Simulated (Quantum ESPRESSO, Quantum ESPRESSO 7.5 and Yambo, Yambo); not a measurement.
# Beyond one shot: LiBr (honeycomb monolayer)

How far does self-consistency move the gap of LiBr (honeycomb monolayer)?

Method: PBE and many-body steps on it, plane waves, in Quantum ESPRESSO 7.5 and Yambo 5.3.0.

## 1. Starting point

The cell holds 2 atoms: 1 Li and 1 Br. Its edges and angles: a = 4.238 Å, b = 4.238 Å, c = 14.000 Å, α = 90.0°, β = 90.0°, γ = 120.0°. Vacuum lies along c.

The structure was relaxed with PBE. The runs that relaxed it are not among those shown.

## 2. Empty states on the mesh, 6×6×1 mesh, 112 bands

This step: Quantum ESPRESSO 7.5; DFT, PBE, plane waves, norm-conserving pseudopotentials.

The sums over transitions need many empty states on a uniform mesh; this step solves for them.

Contents of pw.in:

```
&control
  calculation = 'nscf'
  prefix = 'x'
  outdir = 'o'
  pseudo_dir = 'pseudo'
/
&system
  ibrav = 0
  nat = 2
  ntyp = 2
  ecutwfc = 76.0
  nbnd = 112
  force_symmorphic = .true.
/
&electrons
  conv_thr = 1e-9
  electron_maxstep = 80
  diago_full_acc = .true.
  diago_thr_init = 5e-6
/
ATOMIC_SPECIES
  Li 6.94 Li.upf
  Br 79.904 Br.upf
CELL_PARAMETERS angstrom
  4.2378004608 -0.0000000002 0.0000000000
  -2.1189002302 3.6700428553 0.0000000000
  0.0000000000 0.0000000000 14.0000000000
ATOMIC_POSITIONS crystal
  Li 0.3333333333 0.6666666667 0.4998186375
  Br 0.6666666667 0.3333333333 0.5001813625
K_POINTS automatic
  6 6 1 0 0 0
```

On the command line:

```
OMP_NUM_THREADS=1 mpirun -n 4 pw.x -nk 4 -in pw.in > pw.out
```

What it wrote:

```text
Program PWSCF v.7.5 starts

     This program is part of the open-source Quantum ESPRESSO suite
     for quantum simulation of materials; please cite
         "P. Giannozzi et al., J. Phys.:Condens. Matter 21 395502 (2009);
         "P. Giannozzi et al., J. Phys.:Condens. Matter 29 465901 (2017);
         "P. Giannozzi et al., J. Chem. Phys. 152 154105 (2020);
     in publications or presentations arising from this work. More details at

     Atomic positions and unit cell read from directory:
     o/x.save/

     Message from routine setup:
[...]
k = 0.0000 0.3849 0.0000 ( 16455 PWs)   bands (ev):

[...]
30.8232  30.8917  31.2786  31.3180  32.1306  32.2337  32.4205  32.4589
    33.4766  33.5304  33.6732  33.8198  33.9903  34.3237  34.4784  34.5005

          k =-0.0000-0.5774 0.0000 ( 16436 PWs)   bands (ev):

     [... further k-points ...]

     highest occupied, lowest unoccupied level (ev):    -4.9869    0.2836

     XML data file, pseudopotentials, collected wavefunctions

=------------------------------------------------------------------------------=
   JOB DONE.
=------------------------------------------------------------------------------=
```

Wall time 33 s (4 MPI ranks of Arm Neoverse V1, shared host); peak memory 0.93 GiB.

Numbers from this step:

```yaml
gap: 5.271 eV
k_of_the_valence_top: 0.3333, 0.3333, 0
k_of_the_conduction_bottom: 0, 0, 0
least_direct_gap: 5.456 eV
k_points_computed: 7
lowest_point_of_the_top_converged_band_above_the_valence_top: 37.32 eV
```

On this mesh the gap is 5.271 eV.

The density comes from a self-consistent run that is not shown.

## 3. Conversion and set-up

This step: Yambo 5.3.0; conversion and set-up on PBE, plane waves, norm-conserving pseudopotentials.

The states are converted to the many-body program's format and the q mesh is built.

On the command line:

```
(cd o/x.save; p2y > p2y.log; mv SAVE ../..); yambo > setup.log
```

What it wrote:

```text
 Yambo, version 5.3.0

 [02] CORE Variables Setup
 =========================

  [02.01] Unit cells
  ==================

  Cell kind             :  HCP
  Atoms in the cell     :  Li  Br
  number of Li atoms    :  1
  number of Br atoms    :  1

  List of atomic masses
  Mass of Li    :  6.940000
  Mass of Br    :  79.90400

  List of atomic coordinates    : [cc]
  Li1       : -0.14845E-09   4.6236       13.223      order 1
  Br1       :   4.00414   2.31179  13.23288  order 2

  Alat factors          :   8.00828   6.93538  26.45617 [a.u.]
[...]
BZ  Q-points                                      :   36

 K/Q-points units:
 rlu = crystal or reduced units; cc = cartesian coordinates; iku = interal k-units

 Q [1]          [rlu]:  0.000000  0.000000  0.000000
 Q [2]          [rlu]:  0.38429E-17  0.16667       0.0000
 Q [3]          [rlu]:  0.76857E-17  0.33333       0.0000
 Q [4]          [rlu]: -0.11529E-16 -0.50000       0.0000
 Q [5]          [rlu]:  0.166667  0.166667  0.000000
 Q [6]          [rlu]:  0.166667  0.333333  0.000000
 Q [7]          [rlu]:  0.333333  0.333333  0.000000

  [03.01] X indexes
  =================

   [03.01.01] Sigma indexes
   ========================

 [06] Game Over & Game summary
```

## 4. G0W0

Now the one-shot GW correction: screening in the RPA, then the self-energy of the levels asked for.

This step: G0W0 on PBE, plane waves, norm-conserving pseudopotentials.

Contents of gw1.in:

```
HF_and_locXC
gw0
dyson
ppa
em1d
rim_cut
rim_w
RandQpts= 3000000
RandGvec= 100 RL
CUTGeo= "slab z"
RandGvecW= 9 RL
EXXRLvcs= 76 Ry
VXCRLvcs= 304 Ry
Chimod= "HARTREE"
% BndsRnXp
 1 | 112 |
%
NGsBlkXp= 8 Ry
% LongDrXp
 1 | 1 | 0 |
%
% GbndRnge
 1 | 112 |
%
DysSolver= "n"
ExtendOut
PPAPntXp= 27.21138 eV
% QPkrange
 1 | 7 | 8 | 14 |
%
```

On the command line:

```
OMP_NUM_THREADS=1 mpirun -n 4 yambo -F gw1.in -J gw1 -C gw1 > gw1.log
```

What it wrote:

```text
 Yambo, version 5.3.0

 [02] CORE Variables Setup
 =========================

  [... cell, symmetries and grids as in the set-up ...]

  [02.05] Energies & Occupations
  ==============================

  [X] === General ===
  [X] Electronic Temperature                        :  0.000000  0.000000 [eV K]
  [X] Bosonic    Temperature                        :  0.000000  0.000000 [eV K]
  [X] Finite Temperature mode                       : no
  [X] El. density                                   :  0.91852E+23 [cm-3]
  [X] Fermi Level                                   : -4.986948 [eV]

  [X] === Gaps and Widths ===
  [X] Conduction Band Min                           :  5.270513 [eV]
  [X] Valence Band Max                              :  0.000000 [eV]
  [X] Filled Bands                                  :  10
  [X] Empty Bands                                   :   11  112
  [X] Direct Gap                                    :  5.456467 [eV]
  [X] Direct Gap localized at k                     :  1
  [X] Indirect Gap                                  :  5.270513 [eV]
  [X] Indirect Gap between kpts                     :   7   1
  [X] Last valence band width                       :  0.303693 [eV]
  [X] 1st conduction band width                     :  2.039100 [eV]

 [03] Transferred momenta grid and indexing
 ==========================================

 IBZ Q-points                                      :   7
 BZ  Q-points                                      :   36

 K/Q-points units:
 rlu = crystal or reduced units; cc = cartesian coordinates; iku = interal k-units

 Q [1]          [rlu]:  0.000000  0.000000  0.000000
 Q [2]          [rlu]:  0.38429E-17  0.16667       0.0000
 Q [3]          [rlu]:  0.76857E-17  0.33333       0.0000
 Q [4]          [rlu]: -0.11529E-16 -0.50000       0.0000
 Q [5]          [rlu]:  0.166667  0.166667  0.000000
 Q [6]          [rlu]:  0.166667  0.333333  0.000000
 Q [7]          [rlu]:  0.333333  0.333333  0.000000

 [04] Coloumb potential Random Integration (RIM)
 ===============================================

 Performing RIM of v_slab

  [04.01] RIM initialization
  ==========================

  * Diagonal components only detected *

  8 x (sBL volume)        :  0.037514 [a.u.]
  sBZ random points       :  3000000
  Points outside the sBZ  :  24000829
  RL volume               :  0.168812 [a.u.]
  Integrated volume       :  0.168806 [a.u.]

  [04.02] RIM integrals
  =====================

  Gamma point sphere radius             :  0.035454 [a.u.]
  Points outside the sphere             :  2398884
  [Int_sBZ(q=0) 1/q^2]*(Vol_sBZ)^(-1/3) =:  7.363111
                                 should be <:  7.795600

  Summary of Coulomb integrals for non-metallic bands |Q|[au] RIM/Bare

  Q [1] 0.100000E-4 0.944521 * Q [2] 0.150994 0.945321
  Q [5] 0.261529 1.006885 * Q [3] 0.301987 1.012249
  Q [6] 0.399492 1.013943 * Q [4] 0.452981 1.012653
  Q [7] 0.523057 1.010462
  Non-periodic chartesian directions : none
  Optical renormalization            :  26.45617 [au]
  Polarizability dimension           : length

 [05] Coloumb potential CutOffslab
 =================================

 Cut directionsZ
 Slab Cutoff:Z
 Symmetry test passed : yes

 [06] Dipoles
 ============

  [06.01] Setup: observables and procedures
  =========================================

 [07] Dynamic Dielectric Matrix (PPA)
 ====================================

 [WR./gw1//ndb.pp]---------------------------------------------------------------
  Brillouin Zone Q/K grids (IBZ/BZ)                :    7   36    7   36
  RL vectors                                       :  19331 [WF]
  Coulomb cutoff potential                         : slab z
  Electronic Temperature                           :  0.000000 [K]
  Bosonic    Temperature                           :  0.000000 [K]
  PPA    diel. fun.  energies                      : Perdew, Burke & Ernzerhof(X)+Perdew, Burke & Ernzerhof(C)
  wavefunctions                                    : Perdew, Burke & Ernzerhof(X)+Perdew, Burke & Ernzerhof(C)
[...]
<11|nlXC|11> = -2.299031 -0.15175E-18 <11|lXC|11> = -4.917997  0.000000
 <12|nlXC|12> = -1.571243  0.69813E-18 <12|lXC|12> = -3.095995  0.23602E-16
 <13|nlXC|13> = -0.766733  0.12919E-18 <13|lXC|13> = -1.741338  0.000000
[...]
Corrections @ K [2] :  [eV]
[...]
Corrections @ K [3] :  [eV]
[...]
Corrections @ K [4] :  [eV]
[...]
Corrections @ K [5] :  [eV]
[...]
Corrections @ K [6] :  [eV]
[...]
Corrections @ K [7] :  [eV]
[...]
<12|nlXC|12> = -1.349598  0.75776E-18 <12|lXC|12> = -4.231933  0.70806E-16
 <13|nlXC|13> = -2.719484  0.30220E-19 <13|lXC|13> = -5.541343 -0.47204E-16
 <14|nlXC|14> = -3.130873  0.37201E-18 <14|lXC|14> = -6.033962  0.47204E-16

  [08.01] Hartree-Fock occupations report
  =======================================

  [Hartree-Fock] === General ===
  [Hartree-Fock] Electronic Temperature             :  0.000000  0.000000 [eV K]
  [Hartree-Fock] Bosonic    Temperature             :  0.000000  0.000000 [eV K]
  [Hartree-Fock] Finite Temperature mode            : no
  [Hartree-Fock] El. density                        :  0.91852E+23 [cm-3]
  [Hartree-Fock] Fermi Level                        : -4.986948 [eV]

  [Hartree-Fock] === Gaps and Widths ===
  [Hartree-Fock] Conduction Band Min                :  7.889480 [eV]
  [Hartree-Fock] Valence Band Max                   : -5.400576 [eV]
  [Hartree-Fock] Filled Bands                       :  10
  [Hartree-Fock] Empty Bands                        :   11  112
  [Hartree-Fock] Direct Gap                         :  13.33842 [eV]
  [Hartree-Fock] Direct Gap localized at k          :  1
  [Hartree-Fock] Indirect Gap                       :  13.29006 [eV]
  [Hartree-Fock] Indirect Gap between kpts          :   7   1
  [Hartree-Fock] Last valence band width            :  0.201446 [eV]
  [Hartree-Fock] 1st conduction band width          :  2.848238 [eV]

 [09] Dyson equation: Newton solver
 ==================================

  [09.01] RIM-W interpolation
  ===========================

  [WARNING] RIM-W works only for 2D semiconductors with slab cutoff
  Found compatible q grid: 2D
  q_min[ 1 ]:  0.16667      0.10994E-11   0.0000     [rlu]
   0.166667  0.083333  0.000000 [iku]
  q_min[ 2 ]:  0.38429E-17  0.16667       0.0000     [rlu]
   0.90825E-11  0.16667       0.0000     [iku]
  G-vectors :  13
  G-vectors loaded:  139
  Number of interpolated frequencies:  2

  Evaluating coefficients q = 0
  Evaluating coefficients q = 0

  [09.02] RIM-W integrals
  =======================

  8 x (sBL volume)        :  0.037514 [a.u.]
  sBZ random points       :  3000000
  Points outside the sBZ  :  24000829
  RL volume               :  0.168812 [a.u.]
  Integrated volume       :  0.168806 [a.u.]

  [09.03] RIM integrals
  =====================

  Comparison between head Wc = W - v averages: < Wc > [au] RIM-W/RIM

   < -Wc [Q = 1] > 0.622269E-2 0.289636E-5 * < -Wc [Q = 2] > 0.001945 0.001882
   < -Wc [Q = 3] > 0.442508E-3 0.435865E-3 * < -Wc [Q = 4] > 0.159419E-3 0.157529E-3
   < -Wc [Q = 5] > 0.622764E-3 0.613899E-3 * < -Wc [Q = 6] > 0.225438E-3 0.223316E-3
   < -Wc [Q = 7] > 0.114732E-3 0.114269E-3

  Comparison between head Wc = W - v averages: < Wc > [au] RIM-W/RIM

   < -Wc [G = 1,G`=0] > 0.622269E-2 0.289636E-5 * < -Wc [G = 2,G`=0] >-0.715018E-3  0.00000
   < -Wc [G = 3,G`=0] >-0.715018E-3  0.00000 * < -Wc [G = 4,G`=0] > 0.498559E-4  0.00000
   < -Wc [G = 5,G`=0] > 0.498559E-4  0.00000 * < -Wc [G = 6,G`=0] >-0.340650E-4  0.00000
   < -Wc [G = 7,G`=0] >-0.340650E-4  0.00000 * < -Wc [G = 8,G`=0] >-0.579430E-6  0.00000
   < -Wc [G = 9,G`=0] >-0.288845E-5  0.00000 * < -Wc [G = 10,G`=0] >-0.617266E-6  0.00000
   < -Wc [G = 11,G`=0] >-0.613519E-6  0.00000 * < -Wc [G = 12,G`=0] >-0.297786E-5  0.00000
   < -Wc [G = 13,G`=0] >-0.666135E-6  0.00000

 [10] G0W0 (W PPA)
 =================

 [  GW  ] Bands range     :    1  112
 [GW/PPA] G damping       :  0.100000 [eV]

 QP @ state[ 1 ] K range:   1   7
 QP @ state[ 1 ] b range:   8  14

  Sc/G bands                                       :    1  112
  Sc/G damping                                     :  0.100000 ev
  Sc bands terminator                              : no
  Sx RL components                                 :  16393

  QP @ state[ 1 ] K range                          :   1   7
  QP @ state[ 1 ] b range                          :   8  14
  GF energies kind                                 : Perdew, Burke & Ernzerhof(X)+Perdew, Burke & Ernzerhof(C)
  GF WF`s kind                                     : Perdew, Burke & Ernzerhof(X)+Perdew, Burke & Ernzerhof(C)
  Xs energies kind                                 : Perdew, Burke & Ernzerhof(X)+Perdew, Burke & Ernzerhof(C)
  Xs WF`s kind                                     : Perdew, Burke & Ernzerhof(X)+Perdew, Burke & Ernzerhof(C)

 [14] Game Over & Game summary
```

Numbers from this step:

```
G0W0 gap on the mesh                         : 9.691 eV
starting gap on the mesh                     : 5.271 eV
k of the valence top                         : 0.3333, 0.3333, 0
k of the conduction bottom                   : 0, 0, 0
least direct G0W0 gap on the computed points : 9.759 eV
Z at the valence top                         : 0.8533
Z at the conduction bottom                   : 0.9179
```

The gap on the mesh goes from 5.27 eV to 9.69 eV, a correction of +4.42 eV.

## 5. evGW0, cycle 1

This step: evGW0 on PBE, plane waves, norm-conserving pseudopotentials.

gw2.in, as its differences from gw1.in of step 4:

```diff
@@ -30 +30,2 @@
 %
+GfnQPdb= "E < ./gw1/ndb.QP"
```

On the command line:

```
OMP_NUM_THREADS=1 mpirun -n 4 yambo -F gw2.in -J gw2,gw1_W -C gw2 > gw2.log
```

What it wrote:

```text
 Yambo, version 5.3.0

 [02] CORE Variables Setup
 =========================

  [... cell, symmetries and grids as in the set-up ...]

  [02.05] Energies & Occupations
  ==============================

  [X] === General ===
  [X] Electronic Temperature                        :  0.000000  0.000000 [eV K]
  [X] Bosonic    Temperature                        :  0.000000  0.000000 [eV K]
  [X] Finite Temperature mode                       : no
  [X] El. density                                   :  0.91852E+23 [cm-3]
  [X] Fermi Level                                   : -4.986948 [eV]

  [X] === Gaps and Widths ===
  [X] Conduction Band Min                           :  5.270513 [eV]
  [X] Valence Band Max                              :  0.000000 [eV]
  [X] Filled Bands                                  :  10
  [X] Empty Bands                                   :   11  112
  [X] Direct Gap                                    :  5.456467 [eV]
  [X] Direct Gap localized at k                     :  1
  [X] Indirect Gap                                  :  5.270513 [eV]
  [X] Indirect Gap between kpts                     :   7   1
  [X] Last valence band width                       :  0.303693 [eV]
  [X] 1st conduction band width                     :  2.039100 [eV]

 [03] Transferred momenta grid and indexing
 ==========================================

 IBZ Q-points                                      :   7
 BZ  Q-points                                      :   36

 K/Q-points units:
 rlu = crystal or reduced units; cc = cartesian coordinates; iku = interal k-units

 Q [1]          [rlu]:  0.000000  0.000000  0.000000
 Q [2]          [rlu]:  0.38429E-17  0.16667       0.0000
 Q [3]          [rlu]:  0.76857E-17  0.33333       0.0000
[...]
[G+QP] Direct Gap localized at k                  :  1
  [G+QP] Indirect Gap                               :  9.690870 [eV]
  [G+QP] Indirect Gap between kpts                  :   7   1
  [G+QP] Last valence band width                    :  0.242123 [eV]
  [G+QP] 1st conduction band width                  :  2.469335 [eV]

  [coarse-grid] Minimum Bare Gap        [ev]:  5.270513
  [coarse-grid] Minimum Gap Correction  [ev]:  4.420357

  Eqp @ K [1]
  -59.02953 -59.02953 -58.97190 -58.97190 -58.95598 -44.28862 -12.50426  -0.52031
   -0.06788  -0.06789   9.69087  10.69797  10.72918  12.79069  13.30383  13.30383
   13.42308  15.75361  16.15321  17.79677  17.79677  19.02782  19.87736  20.18947
  Eqp @ K [2]
[...]
Eqp @ K [3]
[...]
Eqp @ K [4]
[...]
Eqp @ K [5]
[...]
Eqp @ K [6]
[...]
Eqp @ K [7]
[...]
-0.93459   0.00000  12.16021  13.29703  13.59254  13.63200  13.70182  14.91221
   15.09364  15.10806  15.24865  15.72667  15.83237  16.16557  16.57196  16.93381

 [08] Dipoles
 ============

  [08.01] Setup: observables and procedures
  =========================================

 [09] Dynamic Dielectric Matrix (PPA)
 ====================================

  Sc/G bands                                       :    1  112
  Sc/G damping                                     :  0.100000 ev
  Sc bands terminator                              : no
  Sx RL components                                 :  16393

  QP @ state[ 1 ] K range                          :   1   7
  QP @ state[ 1 ] b range                          :   8  14
  GF energies kind                                 : Perdew, Burke & Ernzerhof(X)+Perdew, Burke & Ernzerhof(C)+ E < ./gw1/ndb.QP + @E Fit
  GF WF`s kind                                     : Perdew, Burke & Ernzerhof(X)+Perdew, Burke & Ernzerhof(C)
  Xs energies kind                                 : Perdew, Burke & Ernzerhof(X)+Perdew, Burke & Ernzerhof(C)
  Xs WF`s kind                                     : Perdew, Burke & Ernzerhof(X)+Perdew, Burke & Ernzerhof(C)

 [16] Game Over & Game summary
```

Numbers from this step:

- quasiparticle gap on the mesh: 9.902 eV
- gap of the density functional on the mesh: 5.271 eV
- k of the valence top: 0.3333, 0.3333, 0
- k of the conduction bottom: 0, 0, 0
- least direct quasiparticle gap on the computed points: 9.954 eV
- Z at the valence top: 0.8585
- Z at the conduction bottom: 0.9428

Against G0W0 in Yambo (6×6×1 mesh, 112 bands, screening to 108.8 eV, Godby-Needs plasmon pole), the gap moves by +0.211 eV.

The program's own table gives 10.155 eV, which is too large where the input levels are shifted: this version takes Σc at the unshifted level E₀, yet steps from the shifted one. The value above is the Newton step from E₀, E₀ + Z(Σc + Σx − Vxc), rebuilt from the printed columns.

(Part 1 of 2 ends here.)

[Paths, hosts, dates, memory and timing lines, banners, echoed tables and standing remarks are left out of the program output.]

[Logs are printed without paths, hosts, clocks, repeated set-up lines and the standing remarks that a program may print on its own settings, such as how far it seeks lower states.]

[Runs of the session that timed out or met a known fault of the program may be left out.]

[Hosts, paths, dates, database ids (printed as entryN), source tags and the programs' standing remarks are cut or masked in the printed files.]
